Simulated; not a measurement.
## Kohn anomalies in Au-Pd stack of (100) layers

Wanted: frequencies of Au-Pd stack of (100) layers solved wavevector by wavevector at several smearings. The first relaxation steps of the session are not shown, so no cell shown is the starting entry, unless a step says so.

Method: DFT PBEsol, scalar-relativistic, plane waves, PAW; PAW set soft_1.

Report form: the programs' logs are mostly left out.

### 1. The cell after earlier relaxation steps

The cell holds 2 atoms: 1 Au and 1 Pd. Cell: a = 2.657 Å, b = 2.657 Å, c = 27.690 Å, α = 90.0°, β = 90.0°, γ = 90.0°. Vacuum lies along c.

### 2. Tight relaxation

Phonons are second derivatives about the minimum, so the remaining forces must be small: the thresholds are tightened. Earlier relaxation steps are not shown.

Input file input.yaml:

```yaml
crystal:
  lattice:
    - [2.6574596589, 0.0, 0.0]
    - [0.0, 2.6574596589, 0.0]
    - [0.0, 0.0, 27.6899999434]
  atoms:
    - { symbol: Au, position: [0.0, 0.0, 0.1957577829] }
    - { symbol: Pd, position: [0.5, 0.5, 0.2717395095] }
  periodic: [true, true, false]
kpoints:
  mp_grid: { grid: [12, 12, 1] }
hamiltonian:
  xc: pbesol
  pseudopotentials: { kind: paw, paw: { folder: soft_1 }, xc_functional: pbe }
scf:
  occupations: { method: methfessel_paxton, width: 0.2 }
output:
  forces: true
  stress: true
  eigenvalues: true
relax:
  adjacent_minimum: "off"
  f_tol: 0.001
  max_steps: 60
  cell: { stress_2d_tol: 0.002 }
```

On the command line:

```sh
> dft run input.yaml --threads 4 --pin off --max-ram 12288MiB --backend cpu --events-out ev --progress --plain --runs-dir out
```

Run time: 13 s. Hardware: 4 threads of AMD EPYC 9R14 (Zen 4), shared host; peak memory 0.67 GiB; 46 s of CPU time.

Little changed from the start: no atom moved by 0.005 Å and no cell edge by 0.1 %.

This step gave:

```yaml
metallic_on_mesh: yes
gap_on_the_k_mesh: 0 eV
```

### 3. Phonons along a line: Fermi–Dirac smearing of 0.1 eV

The smearing blurs the Fermi surface that screens the phonons; a Fermi–Dirac width is an electronic temperature.

Input file input.yaml:

```yaml
crystal:
  lattice:
    - [2.6595075139, 0.0, 0.0]
    - [0.0, 2.6595075139, 0.0]
    - [0.0, 0.0, 27.6899999434]
  atoms:
    - { symbol: Au, position: [0.0, 0.0, 0.1957838169] }
    - { symbol: Pd, position: [0.5, 0.5, 0.2717134755] }
  periodic: [true, true, false]
kpoints:
  mp_grid: { grid: [20, 20, 1] }
hamiltonian:
  xc: pbesol
  pseudopotentials: { kind: paw, paw: { folder: soft_1 }, xc_functional: pbe }
scf:
  occupations: { method: fermi_dirac, width: 0.1 }
output:
  eigenvalues: true
phonons:
  method: dfpt
  qpoints: [[0, 0, 0], [0.0, 0.25, 0.0], [0.0, 0.5, 0.0]]
```

The job ended after 3 min (4 threads; peak memory 2.2 GiB).

Each wavevector solved by linear response. Frequency against |q| along the line:

| \|q\| along the line (Å⁻¹) | mode 1 (cm⁻¹) | mode 2 (cm⁻¹) | mode 3 (cm⁻¹) | mode 4 (cm⁻¹) | mode 5 (cm⁻¹) | mode 6 (cm⁻¹) |
| --- | --- | --- | --- | --- | --- | --- |
| 0.000 | 0 | 0 | 0 | 77.5 | 77.5 | 146 |
| 0.591 | 10.3 | 34.6 | 68.3 | 104 | 146 | 156 |
| 1.181 | 24.6 | 50.9 | 66.2 | 95.7 | 191 | 192 |

### 4. Phonons along a line: Fermi–Dirac smearing of 0.25 eV

Edit input.yaml of step 3 so:

```diff
@@ -15,3 +15,3 @@
 scf:
-  occupations: { method: fermi_dirac, width: 0.1 }
+  occupations: { method: fermi_dirac, width: 0.25 }
 output:
```

Wider smearing eases the sum over k-points of a metal but moves the result away from its zero-temperature value.

Run time: 3.4 min. Hardware: 4 threads; peak memory 2.4 GiB; 13 min of CPU time.

Each wavevector solved by linear response. The frequency by |q| along the line:

| \|q\| along the line (Å⁻¹) | mode 1 (cm⁻¹) | mode 2 (cm⁻¹) | mode 3 (cm⁻¹) | mode 4 (cm⁻¹) | mode 5 (cm⁻¹) | mode 6 (cm⁻¹) |
| --- | --- | --- | --- | --- | --- | --- |
| 0.000 | 0 | 0 | 0 | 77.9 | 77.9 | 144 |
| 0.591 | 7.68 | 34.8 | 67.2 | 102 | 145 | 155 |
| 1.181 | 26.9 | 48.7 | 66.2 | 97.7 | 190 | 190 |

Against step 3 (now smearing width 0.25 eV), the free energy moves by -73.4 meV an atom.

### 5. Phonons along a line: Fermi–Dirac smearing of 0.04 eV

Each wavevector is solved by itself, so no interpolation smooths a dip of the branch.

Edit input.yaml of step 4 so:

```diff
@@ -15,3 +15,3 @@
 scf:
-  occupations: { method: fermi_dirac, width: 0.25 }
+  occupations: { method: fermi_dirac, width: 0.04 }
 output:
```

Narrower smearing comes nearer the zero-temperature value but asks more of the mesh.

Run time: 3.3 min. Hardware: 4 threads; peak memory 2.2 GiB.

Each wavevector solved by linear response. The frequency by |q| along the line:

| \|q\| along the line (Å⁻¹) | mode 1 (cm⁻¹) | mode 2 (cm⁻¹) | mode 3 (cm⁻¹) | mode 4 (cm⁻¹) | mode 5 (cm⁻¹) | mode 6 (cm⁻¹) |
| --- | --- | --- | --- | --- | --- | --- |
| 0.000 | 0 | 0 | 0 | 77.1 | 77.1 | 147 |
| 0.591 | 10.9 | 34.5 | 68.5 | 104 | 146 | 157 |
| 1.181 | 23.0 | 46.1 | 66.1 | 95.6 | 191 | 193 |

Against step 3 (now smearing width 0.04 eV), the free energy moves by +11.6 meV an atom.

### 6. Phonons along a line: Methfessel–Paxton smearing of 0.2 eV

The smearing blurs the Fermi surface that screens the phonons; a Methfessel–Paxton width blurs it less than a thermal one.

Edit input.yaml of step 5 so:

```diff
@@ -15,3 +15,3 @@
 scf:
-  occupations: { method: fermi_dirac, width: 0.04 }
+  occupations: { method: methfessel_paxton, width: 0.2 }
 output:
```

The job ended after 3 min (4 threads; peak memory 2.2 GiB).

Each wavevector solved by linear response. Frequency against |q| along the line:

| \|q\| along the line (Å⁻¹) | mode 1 (cm⁻¹) | mode 2 (cm⁻¹) | mode 3 (cm⁻¹) | mode 4 (cm⁻¹) | mode 5 (cm⁻¹) | mode 6 (cm⁻¹) |
| --- | --- | --- | --- | --- | --- | --- |
| 0.000 | 0 | 0 | 0 | 76.9 | 76.9 | 147 |
| 0.591 | 12.2 | 34.4 | 68.5 | 104 | 146 | 157 |
| 1.181 | 23.4 | 50.4 | 66.2 | 93.1 | 191 | 193 |

Against step 3 (now occupations Methfessel-Paxton and smearing width 0.2 eV), the free energy moves by +14.3 meV an atom.

### 7. The lowest branch at each setting

The lowest frequency by |q| along the line:

| \|q\| along the line (Å⁻¹) | fermi dirac 0.1 eV, k 20x20x1 (cm⁻¹) | fermi dirac 0.25 eV, k 20x20x1 (cm⁻¹) | fermi dirac 0.04 eV, k 20x20x1 (cm⁻¹) | methfessel paxton 0.2 eV, k 20x20x1 (cm⁻¹) |
| --- | --- | --- | --- | --- |
| 0.000 | 0 | 0 | 0 | 0 |
| 0.591 | 10.3 | 7.68 | 10.9 | 12.2 |
| 1.181 | 24.6 | 26.9 | 23.0 | 23.4 |

### 8. Summary of results

* phonon run of the rows without a label of their own: PBEsol, k 20×20×1
* lowest branch at the last solved point, Fermi–Dirac 0.1 eV: 24.6 cm⁻¹ at |q| = 1.18 Å⁻¹
* lowest branch at the last solved point, Fermi–Dirac 0.25 eV: 26.9 cm⁻¹ at |q| = 1.18 Å⁻¹
* lowest branch at the last solved point, Fermi–Dirac 0.04 eV: 23.0 cm⁻¹ at |q| = 1.18 Å⁻¹
* lowest branch at the last solved point, Methfessel–Paxton 0.2 eV: 23.4 cm⁻¹ at |q| = 1.18 Å⁻¹

In words: No branch softens by more than 4 % of the top frequency as the smearing narrows, so no anomaly that hangs on the smearing shows at these points. The line holds 3 wavevectors, so a narrow dip between them would be missed. Between Fermi–Dirac 0.25 eV and Fermi–Dirac 0.04 eV the largest change, with modes counted by rank of frequency, is in mode 1 at |q| = 1.18 Å⁻¹, from 26.9 to 23.0 cm⁻¹. Where branches cross, a count by rank can hide a softening. At the narrowest width the k mesh may not resolve the Fermi surface, so part of the change can be mesh noise. Spin–orbit coupling, left out here, matters for Au. The PAW files were made for PBE; under other functionals the run regenerates their frozen core. The structure was built by hand as an ordered model, and its stability against other phases was not tested.

[Logs are printed without paths, hosts, clocks, repeated set-up lines and the standing remarks that a program may print on its own settings, such as how far it seeks lower states.]

[Hosts, paths, dates, database ids (printed as entryN), source tags and the programs' standing remarks are cut or masked in the printed files.]
